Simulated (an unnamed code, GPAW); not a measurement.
## Work function of 1T-SbSBr monolayer at several levels

Wanted: work functions and dipole of 1T-SbSBr monolayer, with the cost of each level. Where a layer proves gapped, the work function hangs on where the smearing puts the Fermi level, and the band edges take its place.

Program: GPAW 26.7.0 and the unnamed code. Level of theory: unnamed-code plane waves; layer without images along its normal, relaxation of atoms and in-plane cell, in the first sound run; inputs show where later runs differ. Results are calculated unless marked as measured.

## (1) The structure

The cell holds 3 atoms: 1 Br, 1 Sb and 1 S. Cell: a = 4.056 Å, b = 4.056 Å, c = 16.802 Å, α = 90.0°, β = 90.0°, γ = 120.0°. Vacuum lies along c.

## (2) Relaxing the atoms

Forces are removed first; all later runs use this geometry.

Contents of input.yaml:

```yaml
crystal:
  lattice:
    - [4.05625, 0.0, 0.0]
    - [-2.028125, 3.5128155441, 0.0]
    - [0.0, 0.0, 16.8017541663]
  atoms:
    - { symbol: Br, position: [0.6666666667, 0.3333333333, 0.4166231651] }
    - { symbol: Sb, position: [0.0, 0.0, 0.5113341816] }
    - { symbol: S, position: [0.3333333333, 0.6666666667, 0.5833768349] }
  periodic: [true, true, false]
kpoints:
  mp_grid: { grid: [9, 9, 1] }
hamiltonian:
  xc: pbe
scf:
  occupations: { method: fermi_dirac, width: 0.05 }
relax:
  f_tol: 0.01
  max_steps: 90
  cell: {}
```

Run with:

```sh
$ dft run input.yaml --threads 4 --pin off --max-ram 8192MiB --backend cpu --events-out ev --progress --plain --runs-dir out
```

Numbers of over 12 decimals in the logs are rounded to 6 here.

Output:

```text
Warning: crystal.periodic: the lattice vector that does not repeat stood 0.000° off the slab's normal, 16.802 Å along it as the deck builds it. The run solves the slab on a vector along the normal, 29.404 Å long, with every atom where it was (on the deck's vector they left 14.00 Å outside them, and the widest stretch free of ions among them is 1.59 Å). A fractional position that the run reports is one of the run's ce [...]
crystal.periodic: the lattice vector that does not repeat stood 0.000° off the slab's normal, 16.802 Å along it as the deck builds it. The run solves the slab on a vector along the normal, 29.404 Å long, with every atom where it was (on the deck's vector they left 14.00 Å outside them, and the widest stretch free of ions among them is 1.59 Å). A fractional position that the run reports is one of the run's cell, which [...]
Engine: dft, x86_64-unknown-linux-gnu
Pseudopotentials: kind: paw
Pseudopotential: Br, paw, valence charge 7, recommended cutoff 420 eV (normal), Br.paw
Pseudopotential: Sb, paw, valence charge 15, recommended cutoff 420 eV (normal), Sb.paw
Pseudopotential: S, paw, valence charge 6, recommended cutoff 420 eV (normal), S.paw
Functional definition: PBE
  parameter kappa = 0.804
  parameter beta = 0.066725
  exchange = pbe_x(kappa = kappa, mu = beta*pi^2/3)
  correlation = pbe_c(beta = beta)
Crystal: 3 atoms, lattice volume = 418.966 Å³
Basis set: ecut = 420 eV, 8151 PW (Γ), exchange–correlation on 60×60×400 points (8 copies of the dense FFT grid, shifted against one another)
Bands: 18, of which v1, the nominal top of the filled ones, is band 14 counted from 1 (13 counted from 0)
Symmetry: 6 space group operations
Space group: P3m1 (ITA 156), of the structure as read, at distance tolerance 7.5e-5 Å
k-points: 12 of 81 (time reversal used)
Non-local potential: Br, projectors of the file, l = 0: 2, l = 1: 2, l = 2: 2
Non-local potential: Sb, projectors of the file, l = 0: 2, l = 1: 2, l = 2: 2, l = 3: 2
Non-local potential: S, projectors of the file, l = 0: 2, l = 1: 2, l = 2: 2
PAW form: soft (Blöchl's): semilocal exchange-correlation on the pseudo side does not see the compensation charge
PAW one-centre angular grid: Br, 110 points (default); XC on 64 Gauss nodes
PAW one-centre angular grid: Sb, 590 points (default); XC on 64 Gauss nodes
PAW one-centre angular grid: S, 110 points (default); XC on 64 Gauss nodes
Initial density: superposition of atomic densities (neutral atoms: chi_scale 0, normalization atom), corrected by the library's trained network
Initial wavefunctions: pseudopotential atomic-orbital guess
Functional: x = pbe(κ = 0.804, μ = 0.219515), c = pbe(β = 0.066725)
SCF iter   1: F=—  HF=-10170.594482 eV  |F-HF|=—  |Δ(HF+E_count)|=         —  Δρ=8.65e-4  dr2=1.09e-2  ethr=1.77e-3  ⟨swp⟩=14.6  Hψ=1945  notcnv=0
preconditioner: auto → none  [insulator: Δε(μ)=0.727 eV  Ē_g=9.713 eV  σ=0.050 eV  W_gap=1.00  n_scr=16 (ndim 8)  ℏωp=7.7 eV  f_vac=0.776  D(μ)=0.00/eV (n_scr^D=0)  ε∞_Penn≈1.6]
SCF iter   2: F=—  HF=-10170.594919 eV  |F-HF|=—  |Δ(HF+E_count)|=   4.37e-4  Δρ=5.51e-4  dr2=3.61e-3  ethr=3.90e-5  ⟨swp⟩=4.1  Hψ=682  notcnv=0
SCF iter   3: F=—  HF=-10170.594825 eV  |F-HF|=—  |Δ(HF+E_count)|=   9.39e-5  Δρ=3.26e-4  dr2=2.53e-3  ethr=1.29e-5  ⟨swp⟩=2.5  Hψ=357  notcnv=0
SCF iter   4: F=—  HF=-10170.595345 eV  |F-HF|=—  |Δ(HF+E_count)|=   5.20e-4  Δρ=3.51e-4  dr2=4.49e-3  ethr=9.03e-6  ⟨swp⟩=3.0  Hψ=357  notcnv=0
SCF iter   5: F=—  HF=-10170.595077 eV  |F-HF|=—  |Δ(HF+E_count)|=   2.68e-4  Δρ=1.17e-4  dr2=3.56e-4  ethr=9.03e-6  ⟨swp⟩=1.6  Hψ=262  notcnv=0
SCF iter   6: F=—  HF=-10170.595174 eV  |F-HF|=—  |Δ(HF+E_count)|=   9.74e-5  Δρ=2.97e-5  dr2=3.95e-6  ethr=1.27e-6  ⟨swp⟩=2.6  Hψ=317  notcnv=0
SCF iter   7: F=—  HF=-10170.595161 eV  |F-HF|=—  |Δ(HF+E_count)|=   1.33e-5  Δρ=1.17e-5  dr2=1.83e-6  ethr=1.41e-8  ⟨swp⟩=3.1  Hψ=464  notcnv=0
SCF iter   8: F=—  HF=-10170.595161 eV  |F-HF|=—  |Δ(HF+E_count)|=   5.07e-7  Δρ=3.30e-6  dr2=1.46e-7  ethr=6.53e-9  ⟨swp⟩=2.4  Hψ=319  notcnv=0
SCF iter   9: F=-10170.595161 eV  HF=-10170.595161 eV  |F-HF|=2.20e-9  |Δ(HF+E_count)|=   1.00e-8  Δρ=1.01e-6  dr2=6.19e-9  ethr=3.57e-10  ⟨swp⟩=6.8  Hψ=939  notcnv=0
SCF 1 converged in 9 iterations: F = -10170.595161 eV  dr2 = 6.19e-9
  greatest PAW one-centre occupation: 0.996 electrons in one spin orbital (limit 2), on the Sb atom at site 1 (counted from 0), in its partial waves of l = 2
relax step   1: F+E_penalty+E_count = -10170.59516148 eV  Δ(F+E_penalty+E_count) = +0.000e0 eV  max|allowed force component| = 1.708e0 eV/Å  Δτ_max = 0.0000 Å  P = +2.850 N/m  Ω = 418.966 Å³  fix = [c, alpha, beta]  reactions: c +0.000 N/m  (9 SCF iters, dr2 threshold 1.00e-7 eV, accepted)
Crystal: 3 atoms, lattice volume = 422.027 Å³
Basis set: ecut = 420 eV, 8223 PW (Γ), exchange–correlation on 60×60×400 points (8 copies of the dense FFT grid, shifted against one another)
Initial density: handed on by an earlier stage of this run
Initial wavefunctions: those handed on with the density
iter 1 solved again at ethr=1.11e-3 eV; its pass at ethr=3.10e-3 eV (dr2=3.12e-1 eV) is discarded
SCF iter   1: F=—  HF=-10170.938138 eV  |F-HF|=—  |Δ(HF+E_count)|=         —  Δρ=3.08e-3  dr2=3.32e-1  ethr=1.11e-3  ⟨swp⟩=1.8  Hψ=1779  notcnv=0
preconditioner: auto → none  [insulator: Δε(μ)=1.145 eV  Ē_g=9.301 eV  σ=0.050 eV  W_gap=1.00  n_scr=16 (ndim 8)  ℏωp=7.7 eV  f_vac=0.764  D(μ)=0.00/eV (n_scr^D=0)  ε∞_Penn≈1.7]
SCF iter   2: F=—  HF=-10171.360914 eV  |F-HF|=—  |Δ(HF+E_count)|=   4.23e-1  Δρ=1.09e-2  dr2=5.22e0  ethr=1.11e-3  ⟨swp⟩=5.9  Hψ=828  notcnv=0  recentre
SCF iter   3: F=—  HF=-10170.901500 eV  |F-HF|=—  |Δ(HF+E_count)|=   4.59e-1  Δρ=1.60e-3  dr2=5.17e-2  ethr=1.11e-3  ⟨swp⟩=5.2  Hψ=704  notcnv=0
SCF iter   4: F=—  HF=-10170.895269 eV  |F-HF|=—  |Δ(HF+E_count)|=   6.23e-3  Δρ=5.92e-4  dr2=1.11e-3  ethr=1.84e-4  ⟨swp⟩=3.8  Hψ=387  notcnv=0
SCF iter   5: F=—  HF=-10170.895187 eV  |F-HF|=—  |Δ(HF+E_count)|=   8.23e-5  Δρ=1.35e-4  dr2=1.28e-4  ethr=3.97e-6  ⟨swp⟩=3.5  Hψ=449  notcnv=0
SCF iter   6: F=—  HF=-10170.895123 eV  |F-HF|=—  |Δ(HF+E_count)|=   6.45e-5  Δρ=6.11e-5  dr2=1.02e-5  ethr=4.58e-7  ⟨swp⟩=2.2  Hψ=311  notcnv=0
SCF iter   7: F=—  HF=-10170.895127 eV  |F-HF|=—  |Δ(HF+E_count)|=   4.55e-6  Δρ=1.79e-5  dr2=3.90e-6  ethr=3.65e-8  ⟨swp⟩=3.1  Hψ=461  notcnv=0
SCF iter   8: F=—  HF=-10170.895127 eV  |F-HF|=—  |Δ(HF+E_count)|=   5.15e-7  Δρ=6.66e-6  dr2=4.38e-7  ethr=1.39e-8  ⟨swp⟩=2.3  Hψ=293  notcnv=0
[...]
preconditioner: auto → none  [insulator: Δε(μ)=1.270 eV  Ē_g=9.127 eV  σ=0.050 eV  W_gap=1.00  n_scr=16 (ndim 8)  ℏωp=7.7 eV  f_vac=0.762  D(μ)=0.00/eV (n_scr^D=0)  ε∞_Penn≈1.7]
SCF iter   2: F=—  HF=-10170.909328 eV  |F-HF|=—  |Δ(HF+E_count)|=   1.28e-3  Δρ=9.10e-4  dr2=2.84e-2  ethr=2.10e-5  ⟨swp⟩=3.8  Hψ=536  notcnv=0  recentre
SCF iter   3: F=—  HF=-10170.907450 eV  |F-HF|=—  |Δ(HF+E_count)|=   1.88e-3  Δρ=5.57e-4  dr2=8.28e-3  ethr=2.10e-5  ⟨swp⟩=4.0  Hψ=539  notcnv=0
SCF iter   4: F=—  HF=-10170.906504 eV  |F-HF|=—  |Δ(HF+E_count)|=   9.46e-4  Δρ=2.22e-4  dr2=1.72e-4  ethr=2.10e-5  ⟨swp⟩=2.2  Hψ=285  notcnv=0
SCF iter   5: F=—  HF=-10170.906505 eV  |F-HF|=—  |Δ(HF+E_count)|=   7.91e-7  Δρ=8.08e-5  dr2=1.82e-5  ethr=6.15e-7  ⟨swp⟩=3.3  Hψ=430  notcnv=0
SCF iter   6: F=—  HF=-10170.906507 eV  |F-HF|=—  |Δ(HF+E_count)|=   1.91e-6  Δρ=2.89e-5  dr2=1.85e-6  ethr=6.49e-8  ⟨swp⟩=2.2  Hψ=390  notcnv=0
SCF iter   7: F=-10170.906507 eV  HF=-10170.906507 eV  |F-HF|=3.61e-8  |Δ(HF+E_count)|=   4.39e-7  Δρ=1.03e-5  dr2=2.72e-7  ethr=1.07e-9  ⟨swp⟩=4.8  Hψ=1156  notcnv=0
SCF 3 converged in 7 iterations: F = -10170.906507 eV  dr2 = 2.72e-7
relax step   3: F+E_penalty+E_count = -10170.90650710 eV  Δ(F+E_penalty+E_count) = -1.138e-2 eV  max|allowed force component| = 2.975e-1 eV/Å  Δτ_max = 0.0601 Å  P = -0.877 N/m  Ω = 421.094 Å³  energy of the carried Pulay correction = -5.355e-5 eV  fix = [c, alpha, beta]  reactions: c -0.000 N/m  (7 SCF iters, dr2 threshold 3.00e-7 eV, accepted)
[...]
relax step   4: F+E_penalty+E_count = -10170.92153876 eV  Δ(F+E_penalty+E_count) = -1.503e-2 eV  max|allowed force component| = 3.602e-2 eV/Å  Δτ_max = 0.0286 Å  P = -0.450 N/m  Ω = 413.515 Å³  energy of the carried Pulay correction = +1.385e-4 eV  fix = [c, alpha, beta]  reactions: c -0.000 N/m  (7 SCF iters, dr2 threshold 3.00e-7 eV, accepted)
[...]
relax step   5: F+E_penalty+E_count = -10170.92550194 eV  Δ(F+E_penalty+E_count) = -3.963e-3 eV  max|allowed force component| = 3.956e-2 eV/Å  Δτ_max = 0.0220 Å  P = -0.036 N/m  Ω = 406.057 Å³  energy of the carried Pulay correction = +3.309e-4 eV  fix = [c, alpha, beta]  reactions: c -0.000 N/m  (7 SCF iters, dr2 threshold 3.00e-7 eV, accepted)
[...]
relax step   6: F+E_penalty+E_count = -10170.92559819 eV  Δ(F+E_penalty+E_count) = -9.625e-5 eV  max|allowed force component| = 1.496e-2 eV/Å  Δτ_max = 0.0038 Å  P = +0.018 N/m  Ω = 405.471 Å³  energy of the carried Pulay correction = +3.461e-4 eV  fix = [c, alpha, beta]  reactions: c +0.000 N/m  (5 SCF iters, dr2 threshold 9.78e-8 eV, accepted)
[...]
relax step   7: F+E_penalty+E_count = -10170.92561583 eV  Δ(F+E_penalty+E_count) = -1.764e-5 eV  max|allowed force component| = 2.322e-4 eV/Å  Δτ_max = 0.0016 Å  P = -0.000 N/m  Ω = 405.569 Å³  energy of the carried Pulay correction = +3.436e-4 eV  fix = [c, alpha, beta]  reactions: c -0.000 N/m  (5 SCF iters, dr2 threshold 1.40e-8 eV, accepted)
Basis set: ecut = 420 eV, 7995 PW (Γ), exchange–correlation on 54×54×400 points (8 copies of the dense FFT grid, shifted against one another)
Initial wavefunctions: pseudopotential atomic-orbital guess (no wavefunctions were taken with the density)
iter 1 solved again at ethr=2.07e-6 eV; its pass at ethr=3.10e-3 eV (dr2=5.79e-4 eV) is discarded
SCF iter   1: F=—  HF=-10170.925302 eV  |F-HF|=—  |Δ(HF+E_count)|=         —  Δρ=1.05e-5  dr2=6.51e-8  ethr=2.07e-6  ⟨swp⟩=4.9  Hψ=2773  notcnv=0
eigensolver tolerance schedule: the retry pair's looser diagonalisation over-reported the residual by 8887.30 of it (diagonalisation noise at an unbounded share of the residual, at the tolerance the schedule requests for it); recorded, not acted on — ethr = c·dr2/N_el stays at c = 1.0e-1
SCF iter   2: F=—  HF=-10170.925284 eV  |F-HF|=—  |Δ(HF+E_count)|=   1.76e-5  Δρ=5.95e-6  dr2=8.54e-8  ethr=2.33e-10  ⟨swp⟩=5.7  Hψ=808  notcnv=0
SCF iter   3: F=—  HF=-10170.925285 eV  |F-HF|=—  |Δ(HF+E_count)|=   8.21e-8  Δρ=4.54e-6  dr2=5.35e-7  ethr=2.33e-10  ⟨swp⟩=3.0  Hψ=423  notcnv=0  recentre
SCF iter   4: F=—  HF=-10170.925284 eV  |F-HF|=—  |Δ(HF+E_count)|=   2.99e-8  Δρ=2.19e-6  dr2=3.65e-8  ethr=2.33e-10  ⟨swp⟩=3.4  Hψ=421  notcnv=0
SCF iter   5: F=—  HF=-10170.925284 eV  |F-HF|=—  |Δ(HF+E_count)|=   5.34e-9  Δρ=3.45e-7  dr2=6.51e-10  ethr=1.30e-10  ⟨swp⟩=1.6  Hψ=244  notcnv=0
SCF iter   6: F=—  HF=-10170.925284 eV  |F-HF|=—  |Δ(HF+E_count)|=  1.24e-10  Δρ=2.18e-7  dr2=6.65e-11  ethr=2.32e-12  ⟨swp⟩=3.6  Hψ=453  notcnv=0
SCF iter   7: F=—  HF=-10170.925284 eV  |F-HF|=—  |Δ(HF+E_count)|=  4.37e-11  Δρ=6.32e-8  dr2=1.86e-11  ethr=1.00e-12  ⟨swp⟩=9.6  Hψ=1375  notcnv=0
SCF iter   8: F=-10170.925284 eV  HF=-10170.925284 eV  |F-HF|=1.09e-11  |Δ(HF+E_count)|=  4.37e-11  Δρ=2.08e-8  dr2=1.24e-12  ethr=1.00e-12  ⟨swp⟩=7.0  Hψ=1028  notcnv=0
SCF 8 converged in 8 iterations: F = -10170.925284 eV  dr2 = 1.24e-12
relax step   8: F+E_penalty+E_count = -10170.92528449 eV  Δ(F+E_penalty+E_count) = +3.313e-4 eV  max|allowed force component| = 1.975e-4 eV/Å  Δτ_max = 0.0000 Å  P = -0.000 N/m  Ω = 405.569 Å³  fix = [c, alpha, beta]  reactions: c -0.000 N/m  stress off target by 4.26e-4 N/m on what of the cell is left free  SCF on the basis re-selected at this cell (its energy is not comparable with the rows above)  (8 SCF iters)
basis re-selected at this cell: Δ(F+E_penalty+E_count) = +3.313e-4 eV, ΔP = -0.000 N/m vs the last step (what re-selecting the basis moved, of the pressure what is left beyond the Pulay correction that the steps carried, after the strain that the cell walked since its last selection, with what the two solves' SCF thresholds leave and, on support functions, any second-order correction that the steps lacked; it is no measure of the basis error at this ecutwfc). The dense FFT grid was sized anew with the basis: this SCF ran on 27×27×200 points, the steps before it on 30×30×200, so part of this shift can come from that change (see relax.cell in the input reference). [rest of the remark cut]
SCF converged after 8 iterations
Free energy (F): -10170.925284 eV
Harris-Foulkes:  -10170.925284 eV  (|F-HF|=1.09e-11)
Internal energy: -10170.925284 eV  (E = F + TS)
E sigma→0 (E₀):  -10170.925284 eV
Entropy (-TS):   -0.000000 eV (-0.000 meV/atom)
Fermi energy:    -5.473638 eV
--- Per-component energies (eV) ---
  E_band       = -559.985170
  E_kinetic    = 443.168322
  E_local      = -32405.875616  (includes V_loc(G=0)·N_el)
  E_nonlocal   = 459.335256
  E_hartree    = 15867.238862
  E_xc         = -498.452071
  E_vxc        = -284.899347  (∫ρ·V_xc dr)
  E_paw        = -7419.664603  (= ΣΔE_a)
  E_vpaw       = -506.191495  (= ΣTr[D̂ρ^β])
  E_aug_tail   = -0.000000  (compensation charges beyond the density's cutoff)
  E_ewald      = 13383.324565
  E_smearing   = -0.000000  (= −TS)
  E_closure    = -0.000000  (closes the sum)
  Σ components = -10170.925284   (vs F -10170.925284, Δ=0.00e0)
--- Forces (eV/Å), atoms counted from 1 ---
  atom   1  Br     0.00000000     0.00000000     0.00019724
  atom   2  Sb    -0.00000000     0.00000000    -0.00010724
  atom   3  S     -0.00000000    -0.00000000    -0.00009070
  max |Σ_I F_I| component: 6.93e-7 eV/Å
--- 2D stress c σ (N/m, compression-positive) ---
       -0.000426      -0.000000      -0.000000
       -0.000000      -0.000426      -0.000000
       -0.000000      -0.000000      -0.000000
  P = ½ c Tr σ = -0.0004 N/m
--- Relaxed structure (7 steps of the walk, 7 accepted, 1 SCFs on fresh bases) ---
  F+E_penalty+E_count = -10170.92528449 eV   max|allowed force component| = 1.975e-4 eV/Å   (the final SCF, on the basis selected at the relaxed cell)
  cell:  # Å, volume = 405.5687 Å³
    - [3.990868, 0, 0]
    - [-1.995434, 3.456193, 0]
    - [0, 0, 29.403508]
  atoms:
    - { symbol: Br, position: [0.666667, 0.333333, 0.228354] }
    - { symbol: Sb, position: [1.0559857391681253e-18, 0, 0.294155] }
    - { symbol: S, position: [0.333333, 0.666667, 0.341098] }
```

It took 9.8 s on 4 threads of Intel Xeon 6975P-C (Granite Rapids), shared host; peak memory 0.75 GiB; 36 s of CPU time.

The steps of the relaxation:

```tsv
step	energy less that of the first step (eV)	largest force component (eV/Å)	volume (Å³)
1	0.0000	1.7079	418.97
2	-0.3000	0.2916	422.03
3	-0.3113	0.2975	421.09
4	-0.3264	0.0360	413.51
5	-0.3303	0.0396	406.06
6	-0.3304	0.0150	405.47
7	-0.3305	0.0002	405.57
8*	-0.3301	0.0002	405.57
```

Relaxation steps marked * repeat the geometry before them on a plane-wave basis chosen anew for their cell, so energy and pressure can jump there.

The run keeps the 6 symmetry operations that it works with, so distortions that break them were not tested.

```tsv
cell as run	before	after	change
a (Å)	4.056	3.991	-1.6 %
b (Å)	4.056	3.991	-1.6 %
```

The atoms that moved most (Å, along periodic axes as changes of fractional coordinates times the final cell, across vacuum about the mean position):

```tsv
atom	dx	dy	dz	length
Br1	0.000	0.000	-0.286	0.286
S3	0.000	0.000	0.228	0.228
Sb2	0.000	0.000	0.058	0.058
```

Final coordinates:

```cif
data_structure
_symmetry_space_group_name_H-M 'P 1'
_symmetry_Int_Tables_number 1
_cell_length_a 3.9909
_cell_length_b 3.9909
_cell_length_c 29.4035
_cell_angle_alpha 90.000
_cell_angle_beta 90.000
_cell_angle_gamma 120.000
_cell_volume 405.57
loop_
_atom_site_label
_atom_site_type_symbol
_atom_site_fract_x
_atom_site_fract_y
_atom_site_fract_z
_atom_site_occupancy
Br1 Br 0.66667 0.33333 0.22835 1
Sb2 Sb 0.00000 0.00000 0.29415 1
S3 S 0.33333 0.66667 0.34110 1
```

Numbers from this step:

```
free energy         : -10170.9253 eV
gap by band count   : 1.371 eV
symmetry operations : 6
```

The relaxation lowered the energy of the cell by 0.330 eV.

[end of part 1 of 3]

[Logs are printed without paths, hosts, clocks, repeated set-up lines and the standing remarks that a program may print on its own settings, such as how far it seeks lower states.]

[Hosts, paths, dates, database ids (printed as entryN), source tags and the programs' standing remarks are cut or masked in the printed files.]
